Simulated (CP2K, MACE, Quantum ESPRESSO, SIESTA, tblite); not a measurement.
# Counterpoise by hand: h-BN/fluorographene heterobilayer (74 atoms), CP2K double zeta, PBE+D3(BJ)

The cell holds 74 atoms (13 B, 13 N, 24 C and 24 F). Recipe: 13 cells of h-BN (a = 2.504 Å, strained -0.12 %) and 12 cells of fluorographene (a = 2.6 Å, +0.12 %) on one hexagonal cell, twist 16.10 deg; facing planes 2.91 Å apart; 16 Å of vacuum; displaced by a Gaussian of 0.01 Å.

Calculated with CP2K 2026.2: PBE+D3(BJ); DZVP-MOLOPT-SR, GTH-PBE potentials, 600 Ry; k-points Γ. All runs use one cell and frozen positions; the face is 70.42 Å².

| run | free energy (eV) |
| --- | --- |
| whole cell | -24098.061 |
| lower part alone | -4555.898 |
| upper part alone | -19541.473 |
| lower part, with the upper part's basis functions | -4555.941 |
| upper part, with the lower part's basis functions | -19541.508 |

**Question.** Find the interaction energy per area with and without counterpoise, and the basis set superposition error of each part.

Worked:

Uncorrected: -24098.061 − (-4555.898) − (-19541.473) = -0.690 eV, or -9.8 meV/Å².

The added functions change the lower part by -4555.941 − (-4555.898) = -0.043 eV and the upper part by -19541.508 − (-19541.473) = -0.035 eV, both downwards, as a larger basis should.

Counterpoise: -24098.061 − (-4555.941) − (-19541.508) = -0.612 eV, or -8.7 meV/Å².

A plane-wave run of the same three cells (Quantum ESPRESSO, PBE+D3(BJ); plane waves, 90/360 Ry; k-points Γ), whose basis doesn't follow the atoms, gives -0.647 eV, or -9.2 meV/Å². The uncorrected value lies 0.6 meV/Å² from it and the corrected one 0.5, on the other side.

Limits: the two programs also differ in potentials, and the geometry isn't a DFT minimum.

Wall times in the study that this comes from, which may hold more runs than are used here, on shared hosts:

| program | run | level | formula | atoms | k-mesh | basis | hardware | runs | wall time |
| --- | --- | --- | --- | --- | --- | --- | --- | --- | --- |
| Quantum ESPRESSO's pw.x | SCF | PBE+D3(BJ) | B13C24N13F24; BN; CF | 26 to 74 | 1×1×1 | – | 4 MPI ranks of Arm Neoverse V1 | 3 | 3.3 to 9.2 min each |

[Hosts, paths, dates, database ids (printed as entryN), source tags and the programs' standing remarks are cut or masked in the printed files.]

[This study's Quantum ESPRESSO runs used version 7.5.]
